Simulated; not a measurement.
# How the conductance of TaN/GaN/Mo changes with thickness, part 6 of 6

How fast does the current through TaN/GaN/Mo fall with each added layer? The lower electrode is TaN rock salt(001), the upper one Mo bcc(001); the barrier is GaN rock salt(001) (non-polar). In the first transport cell, after relaxation, the nearest pair of electrode and barrier is N–Ga at 2.14 Å, along the normal, at the lower face and Mo–N at 2.10 Å, along the normal, at the upper one. All share a net of side 3.125 Å, which strains the lower electrode by +0.0 %, the upper one by -0.8 % and the barrier by +3.5 %, against typed lattice constants near PBE's. The first steps treat the bulk electrodes alone.

unnamed code; PBE DFT, plane waves, PAW files (the session's first sound run).

So far, transmission at the Fermi level (a spin, zone mean): step 5 (the open system: T(E)) 0.00599; step 7 (conductance, atomic planes in the barrier 3, gap between the electrodes 8.4 Å) 0.0324; step 8 (conductance on a fine mesh, 43 atoms) 0.00886; step 9 (conductance, atomic planes in the barrier 5, gap between the electrodes 12.56 Å) 0.0142; step 10 (conductance on a fine mesh, atomic planes in the barrier 6, gap between the …) 0.00795.

### Step 13. The same cell, other settings, 43 atoms

This step: PBE DFT, plane waves, PAW files; ballistic transmission by layer matching between semi-infinite leads; changed: magnetization = {"spin_polarized": true}, hamiltonian.pseudopotentials = {"kind": "paw", "source": "jth"} (unnamed code).

System of this step: TaN/GaN/Mo. The cell holds 43 atoms: 16 N, 12 Ta, 4 Ga and 11 Mo. Its edges and angles: a = 3.125 Å, b = 3.125 Å, c = 64.593 Å, α = 90.0°, β = 90.0°, γ = 90.0°. Regions: left electrode, 24 atoms (12 N and 12 Ta); barrier, 8 atoms (4 N and 4 Ga); right electrode, 11 atoms (11 Mo). Vacuum lies along c.

This run repeats an earlier one, its twin (the spectrum run, 4 atomic planes between the electrodes), with four settings changed (starting moments or atoms, hamiltonian.pseudopotentials.kind, hamiltonian.pseudopotentials.source, magnetization.spin_polarized; files written aside). It is meant to test how the run responds to these settings. Where the input is shown as a difference, that is against the step before, not the twin.

Contents of input.yaml:

```yaml
crystal:
  lattice:
    - [3.125, 0.0, 0.0]
    - [0.0, 3.125, 0.0]
    - [0.0, 0.0, 64.592904351]
  atoms:
    - { symbol: "N", position: [0.5, 0.5, 0.1083710366], spin: 0.2 }
    - { symbol: Ta, position: [0.0, 0.0, 0.1083710366], spin: 0.2 }
    - { symbol: "N", position: [0.0, 0.0, 0.1425702272], spin: 0.2 }
    - { symbol: Ta, position: [0.5, 0.5, 0.1425702272], spin: 0.2 }
    - { symbol: "N", position: [0.5, 0.5, 0.1767694178], spin: 0.2 }
    - { symbol: Ta, position: [0.0, 0.0, 0.1767694178], spin: 0.2 }
    - { symbol: "N", position: [0.0, 0.0, 0.2109686085], spin: 0.2 }
    - { symbol: Ta, position: [0.5, 0.5, 0.2109686085], spin: 0.2 }
    - { symbol: "N", position: [0.5, 0.5, 0.2451677991], spin: 0.2 }
    - { symbol: Ta, position: [0.0, 0.0, 0.2451677991], spin: 0.2 }
    - { symbol: "N", position: [0.0, 0.0, 0.2793669898], spin: 0.2 }
    - { symbol: Ta, position: [0.5, 0.5, 0.2793669898], spin: 0.2 }
    - { symbol: "N", position: [0.5, 0.5, 0.3135661804], spin: 0.2 }
    - { symbol: Ta, position: [0.0, 0.0, 0.3135661804], spin: 0.2 }
    - { symbol: "N", position: [0.0, 0.0, 0.347765371], spin: 0.2 }
    - { symbol: Ta, position: [0.5, 0.5, 0.347765371], spin: 0.2 }
    - { symbol: "N", position: [0.5, 0.5, 0.3819645617], spin: 0.2 }
    - { symbol: Ta, position: [0.0, 0.0, 0.3819645617], spin: 0.2 }
    - { symbol: "N", position: [0.0, 0.0, 0.4161637523], spin: 0.2 }
    - { symbol: Ta, position: [0.5, 0.5, 0.4161637523], spin: 0.2 }
    - { symbol: "N", position: [0.5, 0.5, 0.4503629429], spin: 0.2 }
    - { symbol: Ta, position: [0.0, 0.0, 0.4503629429], spin: 0.2 }
    - { symbol: "N", position: [0.0, 0.0, 0.4873994204], spin: 0.2 }
    - { symbol: Ta, position: [0.5, 0.5, 0.4837651976], spin: 0.2 }
    - { symbol: "N", position: [0.5, 0.5, 0.5183574425], spin: 0.2 }
    - { symbol: Ga, position: [0.0, 0.0, 0.5204965742], spin: 0.2 }
    - { symbol: "N", position: [0.0, 0.0, 0.5517412243], spin: 0.2 }
    - { symbol: Ga, position: [0.5, 0.5, 0.5523676671], spin: 0.2 }
    - { symbol: "N", position: [0.5, 0.5, 0.5841442256], spin: 0.2 }
    - { symbol: Ga, position: [0.0, 0.0, 0.5844019388], spin: 0.2 }
    - { symbol: "N", position: [0.0, 0.0, 0.6153751902], spin: 0.2 }
    - { symbol: Ga, position: [0.5, 0.5, 0.6183032067], spin: 0.2 }
    - { symbol: Mo, position: [0.0, 0.0, 0.6478191948], spin: 0.2 }
    - { symbol: Mo, position: [0.5, 0.5, 0.6697118107], spin: 0.2 }
    - { symbol: Mo, position: [0.0, 0.0, 0.6943692721], spin: 0.2 }
    - { symbol: Mo, position: [0.5, 0.5, 0.7190267335], spin: 0.2 }
    - { symbol: Mo, position: [0.0, 0.0, 0.7436841949], spin: 0.2 }
    - { symbol: Mo, position: [0.5, 0.5, 0.7683416563], spin: 0.2 }
    - { symbol: Mo, position: [0.0, 0.0, 0.7929991178], spin: 0.2 }
    - { symbol: Mo, position: [0.5, 0.5, 0.8176565792], spin: 0.2 }
    - { symbol: Mo, position: [0.0, 0.0, 0.8423140406], spin: 0.2 }
    - { symbol: Mo, position: [0.5, 0.5, 0.866971502], spin: 0.2 }
    - { symbol: Mo, position: [0.0, 0.0, 0.8916289634], spin: 0.2 }
kpoints:
  mp_grid: { grid: [10, 10, 1] }
scf:
  occupations: { method: fermi_dirac, width: 0.1 }
  max_iter: 150
hamiltonian:
  xc: pbe
  pseudopotentials: { kind: paw, source: jth }
output:
  transmission:
    kmesh: [12, 12]
    e_range: [-3, 3]
    de: 0.1
    leads: [[10, 12], [37, 38]]
  dos: { projected: true, e_range: [-6, 5], de: 0.05 }
  write_potential: true
  write_density: true
  volumetric_format: npy
magnetization:
  spin_polarized: true
```

Command:

```console
$ dft run input.yaml --threads 4 --pin off --max-ram 10240MiB --backend cpu --events-out ev --progress --plain --runs-dir out
```

Numbers of over 12 decimals in the logs are rounded to 6 here.

The program printed:

```text
Warning: <dir> the checks of this N dataset prove no rule for summing its radial tables, as where they were carried onto another mesh than they were made on, and Gregory's rule is taken, under which a leading mesh point left out moves its sums only by what lay on the interval it spanned. That does not make them correct, and they differ from Quantum ESPRESSO's on this file; a re-export a fraction of a mesh step off can move them. hamiltonian.pseudopotentials.radial_quadrature: simpson_from_first_knot sums it by `pw.x`'s rule; on a PAW file no value gives `pw.x`'s numbers. What more to know: hamiltonian.pseudopotentials.radial_quadrature, in the input reference
Warning: <dir> the checks of this Ta dataset prove no rule for summing its radial tables, as where they were carried onto another mesh than they were made on, and Gregory's rule is taken, under which a leading mesh point left out moves its sums only by what lay on the interval it spanned. That does not make them correct, and they differ from Quantum ESPRESSO's on this file; a re-export a fraction of a mesh step off can move them. hamiltonian.pseudopotentials.radial_quadrature: simpson_from_first_knot sums it by `pw.x`'s rule; on a PAW file no value gives `pw.x`'s numbers. What more to know: hamiltonian.pseudopotentials.radial_quadrature, in the input reference
Warning: <dir> the checks of this Ga dataset prove no rule for summing its radial tables, as where they were carried onto another mesh than they were made on, and Gregory's rule is taken, under which a leading mesh point left out moves its sums only by what lay on the interval it spanned. That does not make them correct, and they differ from Quantum ESPRESSO's on this file; a re-export a fraction of a mesh step off can move them. hamiltonian.pseudopotentials.radial_quadrature: simpson_from_first_knot sums it by `pw.x`'s rule; on a PAW file no value gives `pw.x`'s numbers. What more to know: hamiltonian.pseudopotentials.radial_quadrature, in the input reference
Warning: <dir> the checks of this Mo dataset prove no rule for summing its radial tables, as where they were carried onto another mesh than they were made on, and Gregory's rule is taken, under which a leading mesh point left out moves its sums only by what lay on the interval it spanned. That does not make them correct, and they differ from Quantum ESPRESSO's on this file; a re-export a fraction of a mesh step off can move them. hamiltonian.pseudopotentials.radial_quadrature: simpson_from_first_knot sums it by `pw.x`'s rule; on a PAW file no value gives `pw.x`'s numbers. What more to know: hamiltonian.pseudopotentials.radial_quadrature, in the input reference
Engine: dft, aarch64-unknown-linux-gnu
Pseudopotentials: kind: paw
Pseudopotential: N, paw, valence charge 5, recommended cutoff 1320 eV (normal), N.paw
Pseudopotential: Ta, paw, valence charge 13, recommended cutoff 1290 eV (normal), Ta.paw
Pseudopotential: Ga, paw, valence charge 13, recommended cutoff 3600 eV (normal), Ga.paw
Pseudopotential: Mo, paw, valence charge 14, recommended cutoff 1800 eV (normal), Mo.paw
Functional definition: PBE
  parameter kappa = 0.804
  parameter beta = 0.066725
  exchange = pbe_x(kappa = kappa, mu = beta*pi^2/3)
  correlation = pbe_c(beta = beta)
Error: memory limit exceeded: the `cold-start seed` phase needs 56.18 GiB against the 9.60 GiB that it is held to where no share of the host's memory is typed; largest carriers: wavefunctions 52.48 GiB, trial-orbital tables 1.47 GiB, ion tables 1.09 GiB, plane-wave basis 0.55 GiB, unmodelled-tail allowance 0.36 GiB; a later phase of this entry needs more than this one; a spill directory would not be enough: with 42 of 42 wavefunction blocks spilled the largest phase would still need 22.23 GiB
```

The job ended after 8.7 s (4 threads of Arm Neoverse V1, shared host; peak memory 1.2 GiB).

The input was rejected at the start.

The program's message: “Error: memory limit exceeded: the `cold-start seed` phase needs 56.18 GiB against the 9.60 GiB that it is held to where no share of the host's memory is typed; largest carriers: wavefunctions 52.48 Gi …”

### Step 14. A repeat with changed settings, 39 atoms

This step: PBE DFT, plane waves, PAW files; ballistic transmission by layer matching between semi-infinite leads; changed: output.transmission.kmesh = [20, 20], output.transmission.kmesh = [20, 20] (unnamed code).

System of this step: TaN/GaN/Mo. The cell holds 39 atoms: 14 N, 12 Ta, 2 Ga and 11 Mo. Cell: a = 3.125 Å, b = 3.125 Å, c = 60.431 Å, α = 90.0°, β = 90.0°, γ = 90.0°. Regions: left electrode, 24 atoms (12 N and 12 Ta); barrier, 4 atoms (2 N and 2 Ga); right electrode, 11 atoms (11 Mo). Vacuum lies along c.

This run repeats an earlier one, its twin (the conductance run, 2 atomic planes between the electrodes), with one setting changed (output.transmission.kmesh; files written aside). It is meant to test whether the mesh across the current is converged. Where the input is shown as a difference, that is against the step before, not the twin.

Contents of input.yaml:

```yaml
crystal:
  lattice:
    - [3.125, 0.0, 0.0]
    - [0.0, 3.125, 0.0]
    - [0.0, 0.0, 60.4307137384]
  atoms:
    - { symbol: "N", position: [0.5, 0.5, 0.1158351369] }
    - { symbol: Ta, position: [0.0, 0.0, 0.1158351369] }
    - { symbol: "N", position: [0.0, 0.0, 0.1523898111] }
    - { symbol: Ta, position: [0.5, 0.5, 0.1523898111] }
    - { symbol: "N", position: [0.5, 0.5, 0.1889444852] }
    - { symbol: Ta, position: [0.0, 0.0, 0.1889444852] }
    - { symbol: "N", position: [0.0, 0.0, 0.2254991594] }
    - { symbol: Ta, position: [0.5, 0.5, 0.2254991594] }
    - { symbol: "N", position: [0.5, 0.5, 0.2620538335] }
    - { symbol: Ta, position: [0.0, 0.0, 0.2620538335] }
    - { symbol: "N", position: [0.0, 0.0, 0.2986085077] }
    - { symbol: Ta, position: [0.5, 0.5, 0.2986085077] }
    - { symbol: "N", position: [0.5, 0.5, 0.3351631818] }
    - { symbol: Ta, position: [0.0, 0.0, 0.3351631818] }
    - { symbol: "N", position: [0.0, 0.0, 0.371717856] }
    - { symbol: Ta, position: [0.5, 0.5, 0.371717856] }
    - { symbol: "N", position: [0.5, 0.5, 0.4082725301] }
    - { symbol: Ta, position: [0.0, 0.0, 0.4082725301] }
    - { symbol: "N", position: [0.0, 0.0, 0.4448272043] }
    - { symbol: Ta, position: [0.5, 0.5, 0.4448272043] }
    - { symbol: "N", position: [0.5, 0.5, 0.4813818785] }
    - { symbol: Ta, position: [0.0, 0.0, 0.4813818785] }
    - { symbol: "N", position: [0.0, 0.0, 0.5209692588] }
    - { symbol: Ta, position: [0.5, 0.5, 0.5170847273] }
    - { symbol: "N", position: [0.5, 0.5, 0.5540595276] }
    - { symbol: Ga, position: [0.0, 0.0, 0.5563459928] }
    - { symbol: "N", position: [0.0, 0.0, 0.588883996] }
    - { symbol: Ga, position: [0.5, 0.5, 0.5920136809] }
    - { symbol: Mo, position: [0.0, 0.0, 0.6235625949] }
    - { symbol: Mo, position: [0.5, 0.5, 0.6469630739] }
    - { symbol: Mo, position: [0.0, 0.0, 0.6733188282] }
    - { symbol: Mo, position: [0.5, 0.5, 0.6996745826] }
    - { symbol: Mo, position: [0.0, 0.0, 0.726030337] }
    - { symbol: Mo, position: [0.5, 0.5, 0.7523860913] }
    - { symbol: Mo, position: [0.0, 0.0, 0.7787418457] }
    - { symbol: Mo, position: [0.5, 0.5, 0.8050976] }
    - { symbol: Mo, position: [0.0, 0.0, 0.8314533544] }
    - { symbol: Mo, position: [0.5, 0.5, 0.8578091087] }
    - { symbol: Mo, position: [0.0, 0.0, 0.8841648631] }
kpoints:
  mp_grid: { grid: [10, 10, 1] }
scf:
  occupations: { method: fermi_dirac, width: 0.1 }
  max_iter: 150
hamiltonian:
  xc: pbe
output:
  transmission:
    kmesh: [20, 20]
    e_range: [-0.26, 0.27]
    de: 0.0375
    leads: [[10, 12], [33, 34]]
```

The program printed:

```text
[...]
Crystal: 39 atoms, lattice volume = 590.144 Å³
Basis set: ecut = 420 eV, 11649 PW (Γ)
Bands: 244, of which v1, the nominal top of the filled ones, is band 203 counted from 1 (202 counted from 0)
Symmetry: 8 space group operations
[...]
k-points: 21 of 100
[...]
SCF iter   1: F=—  HF=-186661.555126 eV  |F-HF|=—  |Δ(HF+E_count)|=         —  Δρ=9.42e-3  dr2=2.08e1  ethr=1.77e-3  ⟨swp⟩=7.4  Hψ=23152  notcnv=0
[...]
SCF iter  10: F=-186661.363772 eV  HF=-186661.363772 eV  |F-HF|=6.09e-8  |Δ(HF+E_count)|=   7.31e-9  Δρ=1.71e-6  dr2=8.12e-8  ethr=2.46e-11  ⟨swp⟩=8.5  Hψ=14390  notcnv=0
SCF 1 converged in 10 iterations: F = -186661.363772 eV  dr2 = 8.12e-8
[...]
transmission: 350 of 3498 steps passed
transmission: 700 of 3498 steps passed
[...]
transmission: 3498 of 3498 steps passed
SCF converged after 10 iterations
Free energy (F): -186661.363772 eV
[...]
Internal energy: -186660.694349 eV  (E = F + TS)
E sigma→0 (E₀):  -186661.029061 eV
Entropy (-TS):   -0.669422 eV (-17.165 meV/atom)
Fermi energy:    15.688451 eV
[...]
--- Band table (eV; the first three rows and the last of 21) ---
  k-point 0: bands = [... 199 lower, 14.6792, 14.6792, 14.6893, 14.8480, 14.8480, 15.0246, 15.0276, 15.0328, ... 37 higher]
  k-point 1: bands = [... 199 lower, 14.4982, 14.5608, 14.7482, 14.8128, 14.9284, 15.0043, 15.0254, 15.0953, ... 37 higher]
  k-point 2: bands = [... 199 lower, 14.7373, 14.8096, 14.8318, 14.8936, 14.9332, 15.0111, 15.0260, 15.2797, ... 37 higher]
  k-point 20: bands = [... 199 lower, 15.6705, 15.8896, 15.8896, 16.4488, 16.6438, 16.6438, 16.7785, 16.7785, ... 37 higher]
--- Transmission ---
  basis      : 89 plane waves across, 53 finite elements along
  points     : 66, standing for a mesh of 20 x 20
[...]
filled         : 2.8 meV over the level at which it is neutral
    channels       : 1.850000e0 a spin
[...]
slowest decay  : 0.0097 /Å at (0.4500, 0.3500)
[...]
filled         : 27.0 meV under the level at which it is neutral
    channels       : 1.525000e0 a spin
[...]
slowest decay  : 0.0509 /Å at (0.4000, 0.3500)
  junction   : crystal 0 to crystal 1, 18.45 to 45.37 Å
    transmission   : 1.947067e-2 a spin
[...]
resistance     : 5.0076e-2 Ω µm² beyond half of each lead's own
```

Wall time 6.8 min (4 threads); peak memory 4.1 GiB; 23 min of CPU time.

Residual by cycle:

cycle, log10 residual and a bar from the least value:
```
        1        1.3 ##############################
        2       -0.4 ########################
        3       -1.4 ####################
        4       -2.4 #################
        5       -3.4 #############
        6       -4.1 ###########
        7       -5.2 #######
        8       -5.8 #####
        9       -6.6 ##
       10       -7.1
```

The run finished with changed settings (output.transmission.kmesh = [20, 20] and output.transmission.kmesh = [20, 20]); it serves as a test.

The conductance is 2.0e13 S/m² against 2.5e13 S/m² in the twin: a change of -23 %.

The two runs compared:

```csv
quantity,this run,sound run,difference
"transmission at the Fermi level (a spin, zone mean)",0.019471,0.037825,-0.0184
channels of the lower lead,1.85,1.8284,0.0216
channels of the upper lead,1.525,1.5592,-0.0342
ballistic conductance of the lower lead (S/m²),1.464e15,1.458e15,6.2e12
ballistic conductance of the upper lead (S/m²),1.219e15,1.242e15,-2.3e13
junction conductance (S/m²),1.967e13,2.544e13,-5.8e12
resistance-area product beyond the leads (Ω um²),0.050076,0.038557,0.0115
```

The two runs differ clearly in the transmission at the Fermi level (a spin, zone mean): 0.0195 against 0.0378.

### Step 15. Outcome

```
1/G at 6.32 Å gap : 0.0393 Ω um²
1/G at 14.6 Å gap : 0.122 Ω um²
decay constant β  : 0.15 Å⁻¹
```

What this shows: A fit of ln G against d gives β = 0.15 Å⁻¹, and step by step the slopes are 0.03, 0.48, -0.06 and 0.10 Å⁻¹. They differ by more than a fifth, so the fit is an average; how much of this is a real bend and how much error of the runs wasn't traced. At the Fermi level the layers of the barrier in the wide-window run (4 planes) hold from 0.073 to 0.23 states an eV and atom: none is empty there, through tails of the electrodes' states or through bands of its own. The program's largest error estimate on these conductances is 94 %, from the mesh across the current, in the run that gave 1.0e13 S/m², so that value may be off by a large factor, and what is derived from it shares the doubt. In 5 of these 5 runs a lead's potential steps by more than 25 meV, which the program flags as too much. No spin-orbit coupling, phonons, disorder or image charges enter; the interfaces are ordered, one cell wide and lattice-matched by strain. Semilocal gaps are too small, which can bring a band edge of the barrier nearer to the Fermi level than it is.

[Logs are printed without paths, hosts, clocks, repeated set-up lines and the standing remarks that a program may print on its own settings, such as how far it seeks lower states.]

[Hosts, paths, dates, database ids (printed as entryN), source tags and the programs' standing remarks are cut or masked in the printed files.]
